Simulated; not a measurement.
## AlH3 (model cell, started as ReO3 type), mode at q = (-0.5, -0.5, -0.5) of 314.7i cm⁻¹, pattern of space group no. 140: energy from the parent against largest atomic shift, fitted and tested on a withheld row

System: AlH3 (model cell, started as ReO3 type), mode at q = (-0.5, -0.5, -0.5) of 314.7i cm⁻¹, pattern of space group no. 140, 2 Al and 6 H in the cell. Cell as run: a = 4.825, b = 4.825, c = 4.825 Å, angles 90.0, 60.0, 60.0°, 8 atoms. From the study “AlH3 (model cell, started as ReO3 type): a soft mode frozen in”.

Method: DFT PBEsol, scalar-relativistic, plane waves, PAW. Settings shared by all rows: cutoff 420 eV. Each path keeps the symmetry of its pattern, so a lower phase may lie along a pattern not tried. The starting cell was built on a prototype and not taken from a measurement, so the phase need not exist.

Computed values, one withheld:

```tsv
largest atomic shift (Å)	energy from the parent (meV/atom)
0	0.00
0.04	-0.15
0.08	-0.57
0.14	-1.64
0.22	?
0.32	-5.05
0.45	-2.25
0.6	15.64
```

Q: What energy from the parent should the row at largest atomic shift = 0.22 Å hold? Fit a suitable law to the other rows.

**Law.** Measured from the parent, where it is zero, the energy is expanded in even powers of the amplitude, as for a mode whose two signs are alike. In symbols, E = c2 u² + c4 u⁴ + c6 u⁶, with energy from the parent in meV/atom.

**Fit.** Least squares on 6 rows gives c2 = -91.4141, c4 = 424.898 and c6 = -139.701.

```tsv
largest atomic shift (Å)	computed	fit	computed − fit
0.04	-0.15	-0.145	-0.005
0.08	-0.57	-0.568	-0.002
0.14	-1.64	-1.630	-0.010
0.32	-5.05	-5.055	0.005
0.45	-2.25	-2.248	-0.002
0.6	15.64	15.640	0.000
```

The quadratic term is negative, so the parent is unstable along this mode; the fit's minimum lies at u = 0.338 Å, 5.11 meV/atom down.

**Prediction.** At largest atomic shift = 0.22 Å the law predicts -3.445 meV/atom. The computed value is -3.45 meV/atom, within one unit of its last digit of the prediction. The row lies between fitted rows, so this is an interpolation. The miss is of the size of the rounding of the printed values.

Measured cost of this study's runs, whether or not they are used above (PBEsol, AlH3, cutoff 420 eV), all on 4 threads of Arm Neoverse V2, shared host:

| run | atoms | k-mesh | q-mesh | runs | wall time |
| --- | --- | --- | --- | --- | --- |
| SCF | 4 | 6×6×6 | – | 1 | 0.29 s |
| cell relaxation | 4 | 6×6×6 | – | 1 | 1.2 s |
| cell relaxation | 4 | 10×10×10 | – | 2 | 1.1 to 1.4 s each |
| SCF | 4 | 10×10×10 | – | 1 | 0.45 s |
| DFPT phonons and Raman tensors | 4 | 10×10×10 | – | 1 | 20 s |
| DFPT phonons | 4 | 12×12×12 | 4×4×4 | 1 | 91 s |
| SCF | 8 | 10×10×10 | – | 8 | 0.74 to 1.4 s each |

[Logs are printed without paths, hosts, clocks, repeated set-up lines and the standing remarks that a program may print on its own settings, such as how far it seeks lower states.]

[Hosts, paths, dates, database ids (printed as entryN), source tags and the programs' standing remarks are cut or masked in the printed files.]
